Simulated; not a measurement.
# Electron–phonon scattering in TiAlPd in the AlB2 type

Wanted: the electron–phonon coupling λ, α²F(ω) and the phonon-limited resistivity of TiAlPd in the AlB2 type, on meshes from cheap to dear.

Method: DFT PBEsol, scalar-relativistic, plane waves, PAW; PAW set soft_1.

The structure was built from a prototype and need not be the compound's stable phase.

## 1. The structure

It takes space group P-6m2 (No. 187, hexagonal). The conventional cell has a = 3.776 Å, b = 3.776 Å, c = 3.965 Å, α = 90.00°, β = 90.00°, γ = 120.00°. Ti has 6 Pd at 2.95 Å and 6 Al at 2.95 Å nearest. Al has 3 Pd at 2.18 Å and 6 Ti at 2.95 Å nearest. Pd has 3 Al at 2.18 Å and 6 Ti at 2.95 Å nearest. Farther neighbours are not listed.

## 2. Rough relaxation

Large forces or a large pressure at the start call for a first relaxation with loose thresholds.

File input.yaml:

```yaml
crystal:
  lattice:
    - [3.7765, 0.0, 0.0]
    - [-1.88825, 3.27054, 0.0]
    - [0.0, 0.0, 3.96532]
  atoms:
    - { symbol: Ti, position: [0.0, 0.0, 0.0] }
    - { symbol: Al, position: [0.33333333, 0.66666667, 0.5] }
    - { symbol: Pd, position: [0.66666667, 0.33333333, 0.5] }
kpoints:
  mp_grid: { grid: [6, 6, 6] }
hamiltonian:
  xc: pbesol
  pseudopotentials: { kind: paw, paw: { folder: soft_1 }, xc_functional: pbe }
scf:
  occupations: { method: gaussian, width: 0.1 }
output:
  forces: true
  stress: true
  eigenvalues: true
relax:
  adjacent_minimum: "off"
  f_tol: 0.05
  max_steps: 80
  cell: { stress_tol: 0.5 }
```

Command:

```bash
$ dft run input.yaml --threads 4 --pin off --max-ram 12288MiB --backend cpu --events-out ev --progress --plain --runs-dir out
```

Numbers of over 12 decimals in the logs are rounded to 6 here.

What it wrote:

```text
The last accepted step is kept in <dir> (removed where the run ends without a failure and the disk answers)
Engine: dft, aarch64-unknown-linux-gnu
Pseudopotentials: kind: paw
Pseudopotential: Ti, paw, valence charge 12, recommended cutoff 420 eV (normal), soft_1/Ti.paw
Pseudopotential: Al, paw, valence charge 3, recommended cutoff 420 eV (normal), soft_1/Al.paw
Pseudopotential: Pd, paw, valence charge 18, recommended cutoff 420 eV (normal), soft_1/Pd.paw
Functional definition: PBEsol
  exchange = pbesol_x
  correlation = pbesol_c
Crystal: 3 atoms, lattice volume = 48.976 Å³
Basis set: ecut = 420 eV, 937 PW (Γ), exchange–correlation on 54×54×54 points (8 copies of the dense FFT grid, shifted against one another)
Bands: 21, of which v1, the nominal top of the filled ones, is band 17 counted from 1 (16 counted from 0)
Symmetry: 12 space group operations
Space group: P-6m2 (ITA 187), of the structure as read, at distance tolerance 3.7e-5 Å
k-points: 28 of 216 (time reversal used)
Non-local potential: Ti, projectors of the file, l = 0: 3, l = 1: 2, l = 2: 3, l = 3: 1
Non-local potential: Al, projectors of the file, l = 0: 2, l = 1: 2, l = 2: 1
Non-local potential: Pd, projectors of the file, l = 0: 2, l = 1: 2, l = 2: 2, l = 3: 1
PAW form: soft (Blöchl's): semilocal exchange-correlation on the pseudo side does not see the compensation charge
PAW frozen core: Ti, regenerated for the run's functional, and the local potential with it (the file was generated under x = pbe(κ = 0.804, μ = 0.219515), c = pbe(β = 0.066725))
PAW frozen core: Al, regenerated for the run's functional, and the local potential with it (the file was generated under x = pbe(κ = 0.804, μ = 0.219515), c = pbe(β = 0.066725))
PAW frozen core: Pd, regenerated for the run's functional, and the local potential with it (the file was generated under x = pbe(κ = 0.804, μ = 0.219515), c = pbe(β = 0.066725))
PAW one-centre angular grid: Ti, 590 points (default); XC on 64 Gauss nodes
PAW one-centre angular grid: Al, 110 points (default); XC on 64 Gauss nodes
PAW one-centre angular grid: Pd, 590 points (default); XC on 64 Gauss nodes
Initial density: superposition of atomic densities (chi_scale 0.1, normalization cell, long waves kept (reshape's long-wave potential 0.00 eV rms))
Initial wavefunctions: pseudopotential atomic-orbital guess
Functional: x = pbesol(κ = 0.804, μ = 0.123457), c = pbesol(β = 0.046)
SCF iter   1: F=—  HF=-9916.651950 eV  |F-HF|=—  |Δ(HF+E_count)|=         —  Δρ=4.45e-1  dr2=1.74e2  ethr=3.10e-3  ⟨swp⟩=5.0  Hψ=2443  notcnv=0
preconditioner: auto → Kerker (q_TF=auto, 2.555 Å⁻¹)  [metal: Δε(μ)=0.036 eV  Ē_g=3.830 eV  σ=0.100 eV  W_gap=0.20  n_scr=20 (ndim 8)  ℏωp=21.9 eV  f_vac=0.000  D(μ)=6.96/eV (n_scr^D=96)]
SCF iter   2: F=—  HF=-9907.890363 eV  |F-HF|=—  |Δ(HF+E_count)|=    8.76e0  Δρ=1.90e-1  dr2=3.29e1  ethr=3.10e-3  ⟨swp⟩=3.0  Hψ=1469  notcnv=0  defer=1
SCF iter   3: F=—  HF=-9905.722612 eV  |F-HF|=—  |Δ(HF+E_count)|=    2.17e0  Δρ=7.28e-2  dr2=5.49e0  ethr=3.10e-3  ⟨swp⟩=2.1  Hψ=1145  notcnv=0  defer=1
SCF iter   4: F=—  HF=-9905.206533 eV  |F-HF|=—  |Δ(HF+E_count)|=   5.16e-1  Δρ=2.86e-2  dr2=8.93e-1  ethr=3.10e-3  ⟨swp⟩=2.1  Hψ=913  notcnv=0  defer=2
SCF iter   5: F=—  HF=-9905.104419 eV  |F-HF|=—  |Δ(HF+E_count)|=   1.02e-1  Δρ=1.10e-2  dr2=1.21e-1  ethr=2.71e-3  ⟨swp⟩=2.0  Hψ=772  notcnv=0  defer=2
SCF iter   6: F=—  HF=-9905.088514 eV  |F-HF|=—  |Δ(HF+E_count)|=   1.59e-2  Δρ=2.42e-3  dr2=4.73e-3  ethr=3.67e-4  ⟨swp⟩=1.5  Hψ=774  notcnv=0  defer=3
SCF iter   7: F=—  HF=-9905.087924 eV  |F-HF|=—  |Δ(HF+E_count)|=   5.90e-4  Δρ=3.21e-4  dr2=7.45e-5  ethr=1.43e-5  ⟨swp⟩=1.8  Hψ=662  notcnv=0  defer=3
SCF iter   8: F=—  HF=-9905.087908 eV  |F-HF|=—  |Δ(HF+E_count)|=   1.65e-5  Δρ=8.71e-5  dr2=3.94e-6  ethr=2.26e-7  ⟨swp⟩=2.0  Hψ=801  notcnv=0  defer=3
SCF iter   9: F=—  HF=-9905.087907 eV  |F-HF|=—  |Δ(HF+E_count)|=   1.01e-6  Δρ=4.13e-5  dr2=1.33e-6  ethr=1.19e-8  ⟨swp⟩=2.3  Hψ=946  notcnv=0  defer=3
SCF iter  10: F=-9905.087906 eV  HF=-9905.087906 eV  |F-HF|=3.68e-8  |Δ(HF+E_count)|=   1.75e-7  Δρ=8.74e-6  dr2=5.23e-8  ethr=3.03e-10  ⟨swp⟩=3.8  Hψ=2165  notcnv=0
SCF 1 converged in 10 iterations: F = -9905.087906 eV  dr2 = 5.23e-8
  greatest PAW one-centre occupation: 0.999 electrons in one spin orbital (limit 2), on the Pd atom at site 2 (counted from 0), in its partial waves of l = 0
relax step   1: F+E_penalty+E_count = -9905.08790629 eV  Δ(F+E_penalty+E_count) = +0.000e0 eV  max|allowed force component| = 4.973e-17 eV/Å  Δτ_max = 0.0000 Å  P = +13.114 GPa  Ω = 48.976 Å³  (10 SCF iters, dr2 threshold 1.00e-7 eV, accepted)
Crystal: 3 atoms, lattice volume = 50.519 Å³
Basis set: ecut = 420 eV, 1021 PW (Γ), exchange–correlation on 54×54×54 points (8 copies of the dense FFT grid, shifted against one another)
Initial density: handed on by an earlier stage of this run
Initial wavefunctions: those handed on with the density
iter 1 solved again at ethr=1.38e-4 eV; its pass at ethr=3.10e-3 eV (dr2=4.57e-2 eV) is discarded
SCF iter   1: F=—  HF=-9905.662466 eV  |F-HF|=—  |Δ(HF+E_count)|=         —  Δρ=9.90e-3  dr2=4.58e-2  ethr=1.38e-4  ⟨swp⟩=1.0  Hψ=3666  notcnv=0
preconditioner: auto → Kerker (q_TF=auto, 2.541 Å⁻¹)  [metal: Δε(μ)=0.015 eV  Ē_g=4.942 eV  σ=0.100 eV  W_gap=0.08  n_scr=20 (ndim 8)  ℏωp=21.5 eV  f_vac=0.000  D(μ)=6.43/eV (n_scr^D=82)]
SCF iter   2: F=—  HF=-9905.655512 eV  |F-HF|=—  |Δ(HF+E_count)|=   6.95e-3  Δρ=5.41e-3  dr2=1.24e-2  ethr=1.38e-4  ⟨swp⟩=1.0  Hψ=588  notcnv=0
SCF iter   3: F=—  HF=-9905.653033 eV  |F-HF|=—  |Δ(HF+E_count)|=   2.48e-3  Δρ=1.15e-3  dr2=8.07e-4  ethr=3.75e-5  ⟨swp⟩=2.1  Hψ=793  notcnv=0
SCF iter   4: F=—  HF=-9905.652876 eV  |F-HF|=—  |Δ(HF+E_count)|=   1.57e-4  Δρ=3.20e-4  dr2=6.61e-5  ethr=2.45e-6  ⟨swp⟩=2.0  Hψ=804  notcnv=0
SCF iter   5: F=—  HF=-9905.652816 eV  |F-HF|=—  |Δ(HF+E_count)|=   6.05e-5  Δρ=6.78e-5  dr2=2.40e-6  ethr=2.00e-7  ⟨swp⟩=2.0  Hψ=791  notcnv=0
SCF iter   6: F=-9905.652815 eV  HF=-9905.652815 eV  |F-HF|=5.89e-8  |Δ(HF+E_count)|=   5.43e-7  Δρ=1.91e-5  dr2=1.15e-7  ethr=9.09e-10  ⟨swp⟩=6.1  Hψ=2658  notcnv=0
SCF 2 converged in 6 iterations: F = -9905.652815 eV  dr2 = 1.15e-7
relax step   2: F+E_penalty+E_count = -9905.65281496 eV  Δ(F+E_penalty+E_count) = -5.649e-1 eV  max|allowed force component| = 3.547e-17 eV/Å  Δτ_max = 0.0000 Å  P = +3.594 GPa  Ω = 50.519 Å³  energy of the carried Pulay correction = -3.054e-4 eV  (6 SCF iters, dr2 threshold 3.00e-7 eV, accepted)
Crystal: 3 atoms, lattice volume = 50.191 Å³
[...]
relax step   4: F+E_penalty+E_count = -9906.36719847 eV  Δ(F+E_penalty+E_count) = -3.382e-1 eV  max|allowed force component| = 5.435e-17 eV/Å  Δτ_max = 0.0000 Å  P = -0.528 GPa  Ω = 49.145 Å³  energy of the carried Pulay correction = +5.047e-7 eV  (6 SCF iters, dr2 threshold 3.00e-7 eV, accepted)
relax step   5: F+E_penalty+E_count = -9906.62892244 eV  Δ(F+E_penalty+E_count) = -2.617e-1 eV  max|allowed force component| = 1.715e-17 eV/Å  Δτ_max = 0.0000 Å  P = +0.057 GPa  Ω = 47.700 Å³  energy of the carried Pulay correction = +3.174e-4 eV  (6 SCF iters, dr2 threshold 3.00e-7 eV, accepted)
relax step   6: F+E_penalty+E_count = -9906.79281416 eV  Δ(F+E_penalty+E_count) = -1.639e-1 eV  max|allowed force component| = 2.101e-17 eV/Å  Δτ_max = 0.0000 Å  P = +1.124 GPa  Ω = 46.205 Å³  energy of the carried Pulay correction = +6.548e-4 eV  (7 SCF iters, dr2 threshold 3.00e-7 eV, accepted)
relax step   7: F+E_penalty+E_count = -9906.90701096 eV  Δ(F+E_penalty+E_count) = -1.142e-1 eV  max|allowed force component| = 4.742e-17 eV/Å  Δτ_max = 0.0000 Å  P = +1.754 GPa  Ω = 44.845 Å³  energy of the carried Pulay correction = +9.721e-4 eV  (6 SCF iters, dr2 threshold 3.00e-7 eV, accepted)
relax step   8: F+E_penalty+E_count = -9906.89762224 eV  Δ(F+E_penalty+E_count) = +9.389e-3 eV  max|allowed force component| = 5.860e-17 eV/Å  Δτ_max = 0.0000 Å  P = +2.081 GPa  Ω = 44.489 Å³  energy of the carried Pulay correction = +1.059e-3 eV  (6 SCF iters, dr2 threshold 3.00e-7 eV, rejected (line search))
relax step   9: F+E_penalty+E_count = -9906.91345331 eV  Δ(F+E_penalty+E_count) = -6.442e-3 eV  max|allowed force component| = 3.701e-17 eV/Å  Δτ_max = 0.0000 Å  P = +0.717 GPa  Ω = 44.985 Å³  energy of the carried Pulay correction = +9.422e-4 eV  (7 SCF iters, accepted)
relax step  10: F+E_penalty+E_count = -9906.91391691 eV  Δ(F+E_penalty+E_count) = -4.636e-4 eV  max|allowed force component| = 8.943e-17 eV/Å  Δτ_max = 0.0000 Å  P = -0.106 GPa  Ω = 45.231 Å³  energy of the carried Pulay correction = +8.860e-4 eV  (6 SCF iters, dr2 threshold 3.00e-7 eV, accepted)
relax step  11: F+E_penalty+E_count = -9906.93178788 eV  Δ(F+E_penalty+E_count) = -1.787e-2 eV  max|allowed force component| = 8.789e-17 eV/Å  Δτ_max = 0.0000 Å  P = +0.662 GPa  Ω = 45.231 Å³  stress off target by 1.04e0 GPa  SCF on the basis re-selected at this cell (its energy is not comparable with the rows above)  (6 SCF iters)
relax step  12: F+E_penalty+E_count = -9906.93263507 eV  Δ(F+E_penalty+E_count) = -8.472e-4 eV  max|allowed force component| = 3.778e-17 eV/Å  Δτ_max = 0.0000 Å  P = +0.048 GPa  Ω = 45.390 Å³  energy of the carried Pulay correction = -3.439e-5 eV  (6 SCF iters, dr2 threshold 3.00e-7 eV, accepted)
iter 1 solved again at ethr=2.19e-8 eV; its pass at ethr=3.10e-3 eV (dr2=7.22e-6 eV) is discarded
SCF iter   1: F=—  HF=-9906.932679 eV  |F-HF|=—  |Δ(HF+E_count)|=         —  Δρ=4.00e-5  dr2=1.67e-8  ethr=2.19e-8  ⟨swp⟩=3.0  Hψ=3859  notcnv=0
preconditioner: auto → none  [metal: Δε(μ)=0.064 eV  Ē_g=5.284 eV  σ=0.100 eV  W_gap=0.35  n_scr=8 (ndim 8)  ℏωp=22.7 eV  f_vac=0.000  D(μ)=3.00/eV (n_scr^D=32)]
SCF iter   2: F=—  HF=-9906.932676 eV  |F-HF|=—  |Δ(HF+E_count)|=   2.98e-6  Δρ=2.00e-5  dr2=4.28e-9  ethr=5.06e-11  ⟨swp⟩=2.2  Hψ=909  notcnv=0
iter 3 did not close the SCF: its close was put off for the readings that it lacked (scf_convergence_deferred on its scf_iter line)
SCF iter   3: F=-9906.932676 eV  HF=-9906.932676 eV  |F-HF|=3.86e-10  |Δ(HF+E_count)|=   1.33e-8  Δρ=1.59e-6  dr2=4.67e-10  ethr=1.30e-11  ⟨swp⟩=1.2  Hψ=632  notcnv=0
iter 4 did not close the SCF: its close was put off for the readings that it lacked (scf_convergence_deferred on its scf_iter line)
SCF iter   4: F=-9906.932676 eV  HF=-9906.932676 eV  |F-HF|=7.28e-12  |Δ(HF+E_count)|=  1.46e-10  Δρ=2.16e-7  dr2=1.70e-11  ethr=1.42e-12  ⟨swp⟩=2.1  Hψ=822  notcnv=0
iter 5 did not close the SCF: its close was put off for the readings that it lacked (scf_convergence_deferred on its scf_iter line)
SCF iter   5: F=-9906.932676 eV  HF=-9906.932676 eV  |F-HF|=3.64e-12  |Δ(HF+E_count)|=  3.64e-12  Δρ=1.17e-7  dr2=4.83e-12  ethr=1.00e-12  ⟨swp⟩=1.0  Hψ=588  notcnv=0
iter 6 did not close the SCF: its close was put off for the readings that it lacked (scf_convergence_deferred on its scf_iter line)
SCF iter   6: F=-9906.932676 eV  HF=-9906.932676 eV  |F-HF|=1.82e-12  |Δ(HF+E_count)|=  1.82e-12  Δρ=1.95e-8  dr2=1.39e-13  ethr=1.00e-12  ⟨swp⟩=1.0  Hψ=588  notcnv=0
SCF iter   7: F=-9906.932676 eV  HF=-9906.932676 eV  |F-HF|=3.64e-12  |Δ(HF+E_count)|=  1.82e-12  Δρ=7.38e-9  dr2=1.82e-14  ethr=1.00e-12  ⟨swp⟩=1.0  Hψ=1288  notcnv=0
SCF 13 converged in 7 iterations: F = -9906.932676 eV  dr2 = 1.82e-14
relax step  13: F+E_penalty+E_count = -9906.93267604 eV  Δ(F+E_penalty+E_count) = -4.097e-5 eV  max|allowed force component| = 3.315e-17 eV/Å  Δτ_max = 0.0000 Å  P = +0.047 GPa  Ω = 45.390 Å³  stress off target by 8.00e-2 GPa  SCF on the basis re-selected at this cell (its energy is not comparable with the rows above)  (7 SCF iters)
basis re-selected at this cell: Δ(F+E_penalty+E_count) = -4.097e-5 eV, ΔP = -0.001 GPa vs the last step (what re-selecting the basis moved, of the pressure what is left beyond the Pulay correction that the steps carried, after the strain that the cell walked since its last selection, with what the two solves' SCF thresholds leave and, on support functions, any second-order correction that the steps lacked; it is no m [...]
SCF converged after 7 iterations
Free energy (F): -9906.932676 eV
Harris-Foulkes:  -9906.932676 eV  (|F-HF|=3.64e-12)
Internal energy: -9906.917662 eV  (E = F + TS)
E sigma→0 (E₀):  -9906.925169 eV
Entropy (-TS):   -0.015014 eV (-5.005 meV/atom)
Fermi energy:    14.480773 eV
--- Per-component energies (eV) ---
  E_band       = -366.599482
  E_kinetic    = 752.735931
  E_local      = -3538.347158  (includes V_loc(G=0)·N_el)
  E_nonlocal   = 442.770817
  E_hartree    = 1464.511336
  E_xc         = -292.352571
  E_vxc        = -351.703537  (∫ρ·V_xc dr)
  E_paw        = -5217.764581  (= ΣΔE_a)
  E_vpaw       = -601.078347  (= ΣTr[D̂ρ^β])
  E_aug_tail   = 0.000143  (compensation charges beyond the density's cutoff)
  E_ewald      = -3518.932627
  E_core_change = 0.461049  (= ΣΔE_core)
  E_smearing   = -0.015014  (= −TS)
  E_closure    = 0.000000  (closes the sum)
  Σ components = -9906.932676   (vs F -9906.932676, Δ=0.00e0)
--- Forces (eV/Å), atoms counted from 1 ---
  atom   1  Ti     0.00000000    -0.00000000     0.00000000
  atom   2  Al    -0.00000000     0.00000000    -0.00000000
  atom   3  Pd     0.00000000     0.00000000    -0.00000000
  max |Σ_I F_I| component: 2.20e-17 eV/Å
--- Stress (GPa, compression-positive) ---
        0.080046      -0.000000       0.000000
       -0.000000       0.080046       0.000000
        0.000000       0.000000      -0.018418
  P = ⅓ Tr σ = 0.0472 GPa (0.472 kbar)
--- Band table (eV; the first three rows and the last of 28) ---
  k-point 0: bands = [... 13 lower, 12.0678, 13.3874, 13.3874, 13.6042, 16.8590, 16.8590, 17.7504, 18.5021]
  k-point 1: bands = [... 13 lower, 11.3198, 14.1010, 14.1010, 14.2099, 16.0625, 16.0625, 17.9400, 19.7409]
  k-point 2: bands = [... 13 lower, 10.9852, 14.8474, 14.9158, 14.9158, 15.5095, 15.5095, 17.9644, 19.4769]
  k-point 27: bands = [... 13 lower, 11.8319, 13.2177, 14.3296, 14.4167, 14.6258, 16.5595, 16.8352, 17.4923]
--- Relaxed structure (11 steps of the walk, 10 accepted, 2 SCFs on fresh bases) ---
  F+E_penalty+E_count = -9906.93267604 eV   max|allowed force component| = 3.315e-17 eV/Å   (the final SCF, on the basis selected at the relaxed cell)
  cell:  # Å, volume = 45.3895 Å³
    - [4.339853, 3.127255447899173e-17, 1.0415669520249566e-17]
    - [-2.169927, 3.758423, -5.20783476012478e-18]
    - [1.0936447461276654e-17, 0, 2.782756]
  atoms:
    - { symbol: Ti, position: [0, 0, 0] }
    - { symbol: Al, position: [0.333333, 0.666667, 0.500000] }
    - { symbol: Pd, position: [0.666667, 0.333333, 0.500000] }
```

Elapsed: 14 s, on 4 threads of Arm Neoverse V1, shared host; peak memory 0.38 GiB.

Step by step:

```csv
step,energy less that of the first step (eV),largest force component (eV/Å),pressure (GPa),volume (Å³)
1,0.0000,0.0000,13.11,48.98
2,-0.5649,0.0000,3.59,50.52
3,-0.9411,0.0000,0.48,50.19
4,-1.2793,0.0000,-0.53,49.14
5,-1.5410,0.0000,0.06,47.70
6,-1.7049,0.0000,1.12,46.21
7,-1.8191,0.0000,1.75,44.84
8,-1.8097,0.0000,2.08,44.49
9,-1.8255,0.0000,0.72,44.98
10,-1.8260,0.0000,-0.11,45.23
11*,-1.8439,0.0000,0.66,45.23
12,-1.8447,0.0000,0.05,45.39
13*,-1.8448,0.0000,0.05,45.39
```

Relaxation steps marked * repeat the geometry before them on a plane-wave basis chosen anew for their cell, so energy and pressure can jump there. Relaxation step 8 was tried and not accepted.

The run keeps the 12 symmetry operations that it works with, so distortions that break them were not tested.

```csv
cell as run,before,after,change
a (Å),3.776,4.340,+14.9 %
b (Å),3.776,4.340,+14.9 %
c (Å),3.965,2.783,-29.8 %
volume (Å³/atom),16.33,15.13,-7.3 %
```

Final coordinates:

```xyz
3
Lattice="4.3399 0.0000 0.0000 -2.1699 3.7584 0.0000 0.0000 0.0000 2.7828" Properties=species:S:1:pos:R:3 pbc="T T T"
Ti    0.0000    0.0000    0.0000
Al    0.0000    2.5056    1.3914
Pd    2.1699    1.2528    1.3914
```

This step gave:

* pressure: 0.04722 GPa
* volume per atom: 15.13 Å³/atom
* metallic on mesh: yes
* gap on the k-mesh: 0 eV

The largest force is now zero by symmetry and the largest stress component 0.080 GPa.

## 3. Relaxing cell and atoms

The structure is brought to rest under this functional.

input.yaml, the sections that differ from step 2:

```yaml
crystal:
  lattice:
    - [4.3398534082, 0.0, 0.0]
    - [-2.1699267041, 3.7584233002, 0.0]
    - [0.0, 0.0, 2.7827556591]
  atoms:
    - { symbol: Ti, position: [0.0, 0.0, 0.0] }
    - { symbol: Al, position: [0.3333333333, 0.6666666667, 0.5] }
    - { symbol: Pd, position: [0.6666666667, 0.3333333333, 0.5] }
kpoints:
  mp_grid: { grid: [9, 9, 10] }
relax:
  adjacent_minimum: "off"
  f_tol: 0.005
  max_steps: 80
  cell: { stress_tol: 0.05 }
# hamiltonian, scf, output: as in step 2
```

What it wrote:

```text
[the first part of the log is left out]
  E_paw        = -5217.759931  (= ΣΔE_a)
  E_vpaw       = -601.069217  (= ΣTr[D̂ρ^β])
  E_aug_tail   = 0.000142  (compensation charges beyond the density's cutoff)
  E_ewald      = -3518.195047
  E_core_change = 0.461049  (= ΣΔE_core)
  E_smearing   = -0.014152  (= −TS)
  E_closure    = -0.000000  (closes the sum)
  Σ components = -9906.965785   (vs F -9906.965785, Δ=0.00e0)
[...]
--- Stress (GPa, compression-positive) ---
        0.031075       0.000000       0.000000
        0.000000       0.031075       0.000000
        0.000000       0.000000       0.006148
  P = ⅓ Tr σ = 0.0228 GPa (0.228 kbar)
--- Band table (eV; the first three rows and the last of 72) ---
[...]
--- Relaxed structure (2 steps of the walk, 2 accepted, 1 SCFs on fresh bases) ---
[...]
cell:  # Å, volume = 45.3843 Å³
    - [4.344666, -1.7811575677258311e-19, 1.870105781737361e-19]
    - [-2.172333, 3.762591, 0]
    - [1.199129776460553e-19, 0, 2.776275]
  atoms:
    - { symbol: Ti, position: [0, 0, 0] }
    - { symbol: Al, position: [0.333333, 0.666667, 0.5] }
    - { symbol: Pd, position: [0.666667, 0.333333, 0.5] }
```

Wall time 8.4 s (4 threads); peak memory 0.43 GiB; 31 s of CPU time.

The steps of the relaxation:

```csv
step,energy less that of the first step (eV),largest force component (eV/Å),pressure (GPa),volume (Å³)
1,0.0000,0.0000,0.08,45.39
2,-0.0002,0.0000,0.02,45.38
3,-0.0002,0.0000,0.02,45.38
```

The log counts 1 steps on a newly chosen plane-wave basis, not all of them marked here; energy and pressure can jump at such steps.

```csv
"conventional cell, symmetrised",before,after,change
a (Å),4.340,4.345,+0.1 %
b (Å),4.340,4.345,+0.1 %
c (Å),2.783,2.776,-0.2 %
volume (Å³/atom),15.13,15.13,-0.0 %
```

The relaxed structure:

```xyz
3
Lattice="4.3447 0.0000 0.0000 -2.1723 3.7626 0.0000 0.0000 0.0000 2.7763" Properties=species:S:1:pos:R:3 pbc="T T T"
Ti    0.0000    0.0000    0.0000
Al    0.0000    2.5084    1.3881
Pd    2.1723    1.2542    1.3881
```

Numbers from this step:

| Quantity | Value |
| --- | --- |
| pressure | 0.02277 GPa |

The largest force is now zero by symmetry and the largest stress component 0.031 GPa.

(Part 1 of 3 ends here.)

[Logs are printed without paths, hosts, clocks, repeated set-up lines and the standing remarks that a program may print on its own settings, such as how far it seeks lower states.]

[Hosts, paths, dates, database ids (printed as entryN), source tags and the programs' standing remarks are cut or masked in the printed files.]
